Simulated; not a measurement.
## Simulated STM of Pt(100)-(2x1)-C, bridge site

Wanted: filled- and empty-state images of Pt(100)-(2x1)-C, bridge site.

Program: an electronic-structure code. Level of theory: plane-wave DFT, PBEsol, built-in PAW, in the first sound run; inputs show where later runs differ. Results are calculated unless marked as measured.

**1. Starting point**

The cell holds 9 atoms: 8 Pt and 1 C. Cell: a = 5.544 Å, b = 2.772 Å, c = 24.539 Å, α = 90.0°, β = 90.0°, γ = 90.0°. Vacuum lies along c.

**2. Relaxation**

The structure is relaxed first, because levels and dipoles at a surface follow the positions of the outer atoms.

input.yaml reads:

```yaml
crystal:
  lattice:
    - [5.5437171645, 0.0, 0.0]
    - [0.0, 2.7718585823, 0.0]
    - [0.0, 0.0, 24.5393299853]
  atoms:
    - { symbol: Pt, position: [0.25, 0.5, 0.3463827254] }
    - { symbol: Pt, position: [0.75, 0.5, 0.3463827254] }
    - { symbol: Pt, position: [0.0, 0.0, 0.4262545068] }
    - { symbol: Pt, position: [0.5, 0.0, 0.4262545068] }
    - { symbol: Pt, position: [0.25, 0.5, 0.5061262882] }
    - { symbol: Pt, position: [0.75, 0.5, 0.5061262882] }
    - { symbol: Pt, position: [0.0, 0.0, 0.5859980696] }
    - { symbol: Pt, position: [0.5, 0.0, 0.5859980696] }
    - { symbol: C, position: [0.25, 0.0, 0.6536172746] }
kpoints:
  mp_grid: { grid: [5, 10, 1] }
hamiltonian:
  xc: pbesol
scf:
  occupations: { method: fermi_dirac, width: 0.1 }
  convergence: { dr2_threshold: 1.0e-08 }
efield:
  axis: 3
  dipole_correction: true
  ramp_position: 0.97
  ramp_width: 0.06
relax:
  f_tol: 0.015
  max_steps: 90
  constraints: [{ sites: [0, 1, 2, 3] }]
output:
  write_potential: true
  write_density: true
  volumetric_format: npy
```

On the command line:

```
> dft run input.yaml --threads 4 --pin off --max-ram 6144MiB --backend cpu --events-out ev --progress --plain --runs-dir out
```

Numbers of over 12 decimals in the logs are rounded to 6 here.

The log of the run:

```text
Engine: dft, aarch64-unknown-linux-gnu
Pseudopotentials: kind: paw
Pseudopotential: Pt, paw, valence charge 18, recommended cutoff 420 eV (normal), Pt.paw
Pseudopotential: C, paw, valence charge 4, recommended cutoff 420 eV (normal), C.paw
Functional definition: PBEsol
  exchange = pbesol_x
  correlation = pbesol_c
Crystal: 9 atoms, lattice volume = 377.081 Å³
Basis set: ecut = 420 eV, 7385 PW (Γ), exchange–correlation on 80×40×360 points (8 copies of the dense FFT grid, shifted against one another)
Bands: 89, of which v1, the nominal top of the filled ones, is band 74 counted from 1 (73 counted from 0)
Symmetry: 4 space group operations
Space group: Pmm2 (ITA 25), of the structure as read, at distance tolerance 7.2e-5 Å
k-points: 18 of 50
Non-local potential: Pt, projectors of the file, l = 0: 3, l = 1: 2, l = 2: 2, l = 3: 1
Non-local potential: C, projectors of the file, l = 0: 2, l = 1: 2, l = 2: 1
PAW form: soft (Blöchl's): semilocal exchange-correlation on the pseudo side does not see the compensation charge
PAW frozen core: Pt, regenerated for the run's functional, and the local potential with it (the file was generated under x = pbe(κ = 0.804, μ = 0.219515), c = pbe(β = 0.066725))
PAW frozen core: C, regenerated for the run's functional, and the local potential with it (the file was generated under x = pbe(κ = 0.804, μ = 0.219515), c = pbe(β = 0.066725))
PAW one-centre angular grid: Pt, 590 points (default); XC on 64 Gauss nodes
PAW one-centre angular grid: C, 110 points (default); XC on 64 Gauss nodes
Initial density: superposition of atomic densities (neutral atoms: chi_scale 0, normalization atom), corrected by the library's trained network
Initial wavefunctions: pseudopotential atomic-orbital guess
Functional: x = pbesol(κ = 0.804, μ = 0.123457), c = pbesol(β = 0.046)
SCF iter   1: F=—  HF=-99310.436498 eV  |F-HF|=—  |Δ(HF+E_count)|=         —  Δρ=8.28e-3  dr2=1.89e0  ethr=1.77e-3  p=-0.110 e·Å  D=-5.26e-2 V/Å  ΔV_dip=1.29 eV  dr2_dipole=8.95e-1  V_vac-E_F(+/−)=6.57/5.28 eV  ⟨swp⟩=7.8  Hψ=7014  notcnv=0  defer=37
efield: sawtooth ramp at fractional position 0.9700 (set: `efield.ramp_position`, or a place that a band, a saddle search or an elastic batch's reference lends), width 0.0600; the density the first Hamiltonian is built on has a dipole p = -0.110 e·Å; the dipole correction subtracts the counter field D = -5.26e-2 V/Å, which shifts the + side's vacuum level by +1.29 eV against the − side's; the planar-averaged density in the ramp window peaks in size at 7.3e-6 e/Å³
preconditioner: auto → LDOS  [metal: Δε(μ)=0.028 eV  Ē_g=7.134 eV  σ=0.100 eV  W_gap=0.07  n_scr=68 (ndim 8)  ℏωp=17.5 eV  f_vac=0.592  D(μ)=13.73/eV (n_scr^D=102)  β→1.0]
SCF iter   2: F=—  HF=-99310.374701 eV  |F-HF|=—  |Δ(HF+E_count)|=   6.18e-2  Δρ=5.10e-3  dr2=2.57e-1  ethr=1.28e-3  p=-0.050 e·Å  D=-2.38e-2 V/Å  ΔV_dip=0.58 eV  dr2_dipole=3.77e-3  V_vac-E_F(+/−)=6.39/5.81 eV  ⟨swp⟩=2.2  Hψ=2024  notcnv=0  defer=64
SCF iter   3: F=—  HF=-99310.355708 eV  |F-HF|=—  |Δ(HF+E_count)|=   1.90e-2  Δρ=1.86e-3  dr2=6.79e-2  ethr=1.74e-4  p=-0.063 e·Å  D=-3.05e-2 V/Å  ΔV_dip=0.75 eV  dr2_dipole=1.64e-2  V_vac-E_F(+/−)=6.45/5.70 eV  ⟨swp⟩=2.0  Hψ=2498  notcnv=0  defer=65
SCF iter   4: F=—  HF=-99310.350390 eV  |F-HF|=—  |Δ(HF+E_count)|=   5.32e-3  Δρ=8.22e-4  dr2=1.26e-2  ethr=4.59e-5  p=-0.059 e·Å  D=-2.83e-2 V/Å  ΔV_dip=0.69 eV  dr2_dipole=1.87e-3  V_vac-E_F(+/−)=6.45/5.75 eV  ⟨swp⟩=2.0  Hψ=2150  notcnv=0  defer=65
SCF iter   5: F=—  HF=-99310.349929 eV  |F-HF|=—  |Δ(HF+E_count)|=   4.60e-4  Δρ=3.90e-4  dr2=2.38e-3  ethr=8.49e-6  p=-0.057 e·Å  D=-2.72e-2 V/Å  ΔV_dip=0.67 eV  dr2_dipole=2.50e-6  V_vac-E_F(+/−)=6.45/5.78 eV  ⟨swp⟩=2.2  Hψ=2042  notcnv=0  defer=65
SCF iter   6: F=—  HF=-99310.349888 eV  |F-HF|=—  |Δ(HF+E_count)|=   4.11e-5  Δρ=1.64e-4  dr2=3.39e-4  ethr=1.61e-6  p=-0.057 e·Å  D=-2.72e-2 V/Å  ΔV_dip=0.67 eV  dr2_dipole=2.65e-7  V_vac-E_F(+/−)=6.45/5.78 eV  ⟨swp⟩=1.6  Hψ=1871  notcnv=0  defer=65
SCF iter   7: F=—  HF=-99310.349895 eV  |F-HF|=—  |Δ(HF+E_count)|=   6.24e-6  Δρ=7.67e-5  dr2=5.76e-5  ethr=2.29e-7  p=-0.057 e·Å  D=-2.72e-2 V/Å  ΔV_dip=0.67 eV  dr2_dipole=8.44e-9  V_vac-E_F(+/−)=6.45/5.78 eV  ⟨swp⟩=1.7  Hψ=1842  notcnv=0  defer=65
SCF iter   8: F=—  HF=-99310.349914 eV  |F-HF|=—  |Δ(HF+E_count)|=   1.95e-5  Δρ=3.54e-5  dr2=1.29e-5  ethr=3.89e-8  p=-0.057 e·Å  D=-2.72e-2 V/Å  ΔV_dip=0.67 eV  dr2_dipole=1.46e-7  V_vac-E_F(+/−)=6.45/5.78 eV  ⟨swp⟩=1.7  Hψ=1807  notcnv=0  defer=65
SCF iter   9: F=—  HF=-99310.349508 eV  |F-HF|=—  |Δ(HF+E_count)|=   4.06e-4  Δρ=1.07e-5  dr2=1.22e-6  ethr=8.73e-9  p=-0.057 e·Å  D=-2.72e-2 V/Å  ΔV_dip=0.67 eV  dr2_dipole=3.85e-8  V_vac-E_F(+/−)=6.45/5.78 eV  ⟨swp⟩=1.8  Hψ=1863  notcnv=0  defer=61
SCF iter  10: F=—  HF=-99310.349508 eV  |F-HF|=—  |Δ(HF+E_count)|=   4.33e-7  Δρ=2.50e-6  dr2=6.71e-8  ethr=8.22e-10  p=-0.057 e·Å  D=-2.72e-2 V/Å  ΔV_dip=0.67 eV  dr2_dipole=8.81e-9  V_vac-E_F(+/−)=6.45/5.78 eV  ⟨swp⟩=2.1  Hψ=2171  notcnv=0  defer=61
SCF iter  11: F=—  HF=-99310.349509 eV  |F-HF|=—  |Δ(HF+E_count)|=   5.40e-8  Δρ=1.06e-6  dr2=1.05e-8  ethr=6.76e-12  p=-0.057 e·Å  D=-2.72e-2 V/Å  ΔV_dip=0.67 eV  dr2_dipole=8.23e-12  V_vac-E_F(+/−)=6.45/5.78 eV  ⟨swp⟩=10.8  Hψ=11834  notcnv=0
SCF iter  12: F=-99310.349509 eV  HF=-99310.349509 eV  |F-HF|=6.82e-9  |Δ(HF+E_count)|=   1.63e-8  Δρ=5.26e-7  dr2=2.92e-9  ethr=6.76e-12  p=-0.057 e·Å  D=-2.72e-2 V/Å  ΔV_dip=0.67 eV  dr2_dipole=9.57e-11  V_vac-E_F(+/−)=6.45/5.78 eV  ⟨swp⟩=9.4  Hψ=10710  notcnv=0
SCF 1 converged in 12 iterations: F = -99310.349509 eV  dr2 = 2.92e-9
  greatest PAW one-centre occupation: 1.000 electrons in one spin orbital (limit 2), on the Pt atom at site 5 (counted from 0), in its partial waves of l = 0
relax step   1: F+E_penalty+E_count = -99310.34950855 eV  Δ(F+E_penalty+E_count) = +0.000e0 eV  max|allowed force component| = 4.278e0 eV/Å  Δτ_max = 0.0000 Å  (12 SCF iters, accepted)
Initial density: handed on by an earlier stage of this run
Initial wavefunctions: those handed on with the density
iter 1 solved again at ethr=5.00e-4 eV; its pass at ethr=3.10e-3 eV (dr2=7.40e-1 eV) is discarded
SCF iter   1: F=—  HF=-99311.486260 eV  |F-HF|=—  |Δ(HF+E_count)|=         —  Δρ=1.17e-2  dr2=7.76e-1  ethr=5.00e-4  p=-0.057 e·Å  D=-2.72e-2 V/Å  ΔV_dip=0.67 eV  dr2_dipole=9.53e-2  V_vac-E_F(+/−)=6.46/5.79 eV  ⟨swp⟩=1.9  Hψ=5725  notcnv=0  defer=58
[...]
SCF 3 converged in 12 iterations: F = -99311.635671 eV  dr2 = 8.50e-9
  greatest PAW one-centre occupation: 1.000 electrons in one spin orbital (limit 2), on the Pt atom at site 7 (counted from 0), in its partial waves of l = 0
relax step   3: F+E_penalty+E_count = -99311.63567135 eV  Δ(F+E_penalty+E_count) = -2.424e-1 eV  max|allowed force component| = 1.614e0 eV/Å  Δτ_max = 0.1947 Å  (12 SCF iters, accepted)
[...]
relax step   4: F+E_penalty+E_count = -99311.70869497 eV  Δ(F+E_penalty+E_count) = -7.302e-2 eV  max|allowed force component| = 5.421e-1 eV/Å  Δτ_max = 0.1021 Å  (11 SCF iters, accepted)
[...]
relax step   5: F+E_penalty+E_count = -99311.72149991 eV  Δ(F+E_penalty+E_count) = -1.280e-2 eV  max|allowed force component| = 5.533e-2 eV/Å  Δτ_max = 0.0477 Å  (11 SCF iters, accepted)
SCF iter   1: F=—  HF=-99311.722179 eV  |F-HF|=—  |Δ(HF+E_count)|=         —  Δρ=3.68e-4  dr2=4.56e-4  ethr=3.31e-6  p=-0.012 e·Å  D=-5.96e-3 V/Å  ΔV_dip=0.15 eV  dr2_dipole=6.69e-5  V_vac-E_F(+/−)=5.91/5.76 eV  ⟨swp⟩=2.3  Hψ=3016  notcnv=0  defer=60
efield: sawtooth ramp at fractional position 0.9700 (set: `efield.ramp_position`, or a place that a band, a saddle search or an elastic batch's reference lends), width 0.0600; the density the first Hamiltonian is built on has a dipole p = -0.012 e·Å; the dipole correction subtracts the counter field D = -5.96e-3 V/Å, which shifts the + side's vacuum level by +0.15 eV against the − side's; the planar-averaged density in the ramp window peaks in size at 3.5e-6 e/Å³
preconditioner: auto → LDOS  [metal: Δε(μ)=0.047 eV  Ē_g=7.424 eV  σ=0.100 eV  W_gap=0.12  n_scr=68 (ndim 8)  ℏωp=17.5 eV  f_vac=0.600  D(μ)=12.43/eV (n_scr^D=80)  β→1.0]
SCF iter   2: F=—  HF=-99311.722146 eV  |F-HF|=—  |Δ(HF+E_count)|=   3.22e-5  Δρ=1.91e-4  dr2=3.94e-4  ethr=3.08e-7  p=-0.012 e·Å  D=-5.71e-3 V/Å  ΔV_dip=0.14 eV  dr2_dipole=3.17e-5  V_vac-E_F(+/−)=5.90/5.76 eV  ⟨swp⟩=3.0  Hψ=3467  notcnv=0  defer=60
SCF iter   3: F=—  HF=-99311.722085 eV  |F-HF|=—  |Δ(HF+E_count)|=   6.15e-5  Δρ=7.18e-5  dr2=5.27e-5  ethr=2.66e-7  p=-0.012 e·Å  D=-5.70e-3 V/Å  ΔV_dip=0.14 eV  dr2_dipole=4.29e-9  V_vac-E_F(+/−)=5.90/5.76 eV  ⟨swp⟩=2.0  Hψ=2710  notcnv=0  defer=60
SCF iter   4: F=—  HF=-99311.722065 eV  |F-HF|=—  |Δ(HF+E_count)|=   1.94e-5  Δρ=1.66e-5  dr2=3.72e-6  ethr=3.56e-8  p=-0.012 e·Å  D=-5.71e-3 V/Å  ΔV_dip=0.14 eV  dr2_dipole=3.98e-9  V_vac-E_F(+/−)=5.90/5.76 eV  ⟨swp⟩=2.4  Hψ=2398  notcnv=0  defer=60
SCF iter   5: F=—  HF=-99311.721669 eV  |F-HF|=—  |Δ(HF+E_count)|=   3.96e-4  Δρ=7.41e-6  dr2=8.49e-7  ethr=2.51e-9  p=-0.012 e·Å  D=-5.72e-3 V/Å  ΔV_dip=0.14 eV  dr2_dipole=4.13e-8  V_vac-E_F(+/−)=5.90/5.76 eV  ⟨swp⟩=2.1  Hψ=2361  notcnv=0  defer=60
SCF iter   6: F=—  HF=-99311.721669 eV  |F-HF|=—  |Δ(HF+E_count)|=   1.31e-7  Δρ=2.77e-6  dr2=1.52e-7  ethr=5.74e-10  p=-0.012 e·Å  D=-5.71e-3 V/Å  ΔV_dip=0.14 eV  dr2_dipole=4.34e-9  V_vac-E_F(+/−)=5.90/5.76 eV  ⟨swp⟩=2.0  Hψ=2249  notcnv=0  defer=60
SCF iter   7: F=—  HF=-99311.721669 eV  |F-HF|=—  |Δ(HF+E_count)|=   4.98e-8  Δρ=1.28e-6  dr2=1.05e-8  ethr=1.03e-10  p=-0.012 e·Å  D=-5.71e-3 V/Å  ΔV_dip=0.14 eV  dr2_dipole=1.70e-10  V_vac-E_F(+/−)=5.90/5.76 eV  ⟨swp⟩=1.8  Hψ=1959  notcnv=0  defer=60
SCF iter   8: F=-99311.721669 eV  HF=-99311.721669 eV  |F-HF|=1.02e-8  |Δ(HF+E_count)|=   1.93e-8  Δρ=4.38e-7  dr2=7.39e-10  ethr=6.76e-12  p=-0.012 e·Å  D=-5.71e-3 V/Å  ΔV_dip=0.14 eV  dr2_dipole=8.05e-11  V_vac-E_F(+/−)=5.90/5.76 eV  ⟨swp⟩=9.3  Hψ=10658  notcnv=0
SCF 6 converged in 8 iterations: F = -99311.721669 eV  dr2 = 7.39e-10
relax step   6: F+E_penalty+E_count = -99311.72166947 eV  Δ(F+E_penalty+E_count) = -1.696e-4 eV  max|allowed force component| = 2.479e-3 eV/Å  Δτ_max = 0.0079 Å  (8 SCF iters, accepted)
NSCF: frozen V_eff on 18 k-points
the band table was solved once a step of the walk had ended and its energy, with any forces and stress, was formed, with the checks that follow a solve (8397 applications of the Hamiltonian). They found nothing against the state; the energy, forces and stress were not computed again (output.eigenvalues in the input reference)
WARN: The output density's exchange-correlation potential varies sharply where the density is thin. Do not read a vacuum level from v_tot or v_xc, or from such a field of the output density. On a cell that repeats whose density bears no net charge and no dipole along the vacuum's axis use v_es (v_loc + v_h of the components); under efield.dipole_correction with no amplitude use v_es + v_field, which holds any externa [...]
SCF converged after 8 iterations
Free energy (F): -99311.721669 eV
Harris-Foulkes:  -99311.721669 eV  (|F-HF|=1.02e-8)
Internal energy: -99311.327689 eV  (E = F + TS)
E sigma→0 (E₀):  -99311.524679 eV
Entropy (-TS):   -0.393980 eV (-43.776 meV/atom)
Fermi energy:    3.762306 eV
Dipole field:    D = -0.005705 V/Å  (p = -0.011889 e·Å, saw-weighted, corrected)
Work function:   Φ+ = 5.9010 eV   Φ− = 5.7610 eV
Levels:          The Fermi level and band energies are counted from a zero that moves with the ramp; work functions are not
--- Per-component energies (eV) ---
  E_band       = -3847.790856
  E_kinetic    = 5179.290258
  E_local      = -250799.946059  (includes V_loc(G=0)·N_el)
  E_nonlocal   = 1653.943619
  E_hartree    = 122461.600164
  E_xc         = -2122.759599
  E_vxc        = -2468.198263  (∫ρ·V_xc dr)
  E_paw        = -74625.904171  (= ΣΔE_a)
  E_vpaw       = -2335.492751  (= ΣTr[D̂ρ^β])
  E_aug_tail   = 0.001514  (compensation charges beyond the density's cutoff)
  E_efield     = 0.000034  (sawtooth field / dipole correction)
  E_vefield    = -0.588436  (∫n·V_field dr)
  E_ewald      = 98940.129601
  E_core_change = 2.316950  (= ΣΔE_core)
  E_smearing   = -0.393980  (= −TS)
  E_closure    = -0.000000  (closes the sum)
  Σ components = -99311.721669   (vs F -99311.721669, Δ=0.00e0)
--- Forces (eV/Å), atoms counted from 1 ---
  atom   1  Pt     0.00000000     0.00000000     0.27030676
  atom   2  Pt     0.00000000     0.00000000     0.48334971
  atom   3  Pt    -0.02294270    -0.00000000    -0.37935253
  atom   4  Pt     0.02294270    -0.00000000    -0.37935253
  atom   5  Pt     0.00000000     0.00000000     0.00202579
  atom   6  Pt     0.00000000     0.00000000     0.00247898
  atom   7  Pt     0.00101654    -0.00000000     0.00074971
  atom   8  Pt    -0.00101654     0.00000000     0.00074971
  atom   9  C      0.00000000    -0.00000000    -0.00096459
  max |Σ_I F_I| component: 8.98e-6 eV/Å
--- Band table (eV; the first three rows and the last of 18) ---
  k-point 0: bands = [... 70 lower, 3.3005, 3.4959, 3.6222, 3.6449, 3.8394, 3.8516, 4.1566, 4.3103, ... 11 higher]
  k-point 1: bands = [... 70 lower, 3.0129, 3.1790, 3.3348, 3.5293, 3.6569, 3.8556, 4.5188, 4.8363, ... 11 higher]
  k-point 2: bands = [... 70 lower, 2.9718, 3.4383, 3.4844, 3.7152, 3.9362, 3.9601, 4.8214, 4.9608, ... 11 higher]
  k-point 17: bands = [... 70 lower, 3.6738, 3.8069, 3.9077, 4.5454, 5.5375, 6.0818, 6.1644, 6.3744, ... 11 higher]
--- Relaxed structure (6 steps of the walk, 6 accepted, 0 SCFs on fresh bases) ---
  F+E_penalty+E_count = -99311.72166947 eV   max|allowed force component| = 2.479e-3 eV/Å
  atoms:
    - { symbol: Pt, position: [0.250000, 0.5, 0.346383] }
    - { symbol: Pt, position: [0.75, 0.5, 0.346383] }
    - { symbol: Pt, position: [0.0, 0.0, 0.426255] }
    - { symbol: Pt, position: [0.500000, 0.0, 0.426255] }
    - { symbol: Pt, position: [0.250000, 0.5, 0.505199] }
    - { symbol: Pt, position: [0.75, 0.5, 0.506675] }
    - { symbol: Pt, position: [-0.012026, 1.7925815845383214e-18, 0.589646] }
    - { symbol: Pt, position: [0.512026, 1.7925815845383384e-18, 0.589646] }
    - { symbol: C, position: [0.250000, -9.069411467752436e-18, 0.635163] }
```

Run time: 1.8 min. Hardware: 4 threads of Arm Neoverse V1, shared host; peak memory 1.2 GiB.

The steps of the relaxation:

```csv
step,energy less that of the first step (eV),largest force component (eV/Å)
1,0.0000,4.2783
2,-1.0438,2.7280
3,-1.2862,1.6145
4,-1.3592,0.5421
5,-1.3720,0.0553
6,-1.3722,0.0025
```

The run keeps the 4 symmetry operations that it works with, so distortions that break them were not tested.

The atoms that moved most (Å):

```csv
atom,dx,dy,dz,length
C9,0.000,0.000,-0.453,0.453
Pt8,0.067,0.000,0.090,0.112
Pt7,-0.067,0.000,0.090,0.112
Pt5,0.000,0.000,-0.023,0.023
Pt6,0.000,0.000,0.013,0.013
```

Numbers from this step:

```
energy at zero smearing        : -99311.5247 eV
work function, upper face      : 5.901 eV
work function, lower face      : 5.761 eV
dipole along the normal        : -0.01189 e·Å
step between the vacuum levels : 0.1400 eV
```

The relaxation took 6 steps and lowered the energy by 1.4 eV; the largest force on the free atoms ends at 0.0025 eV/Å.

The work function of the upper face is 5.90 eV.

[end of part 1 of 3]

[Logs are printed without paths, hosts, clocks, repeated set-up lines and the standing remarks that a program may print on its own settings, such as how far it seeks lower states.]

[Hosts, paths, dates, database ids (printed as entryN), source tags and the programs' standing remarks are cut or masked in the printed files.]
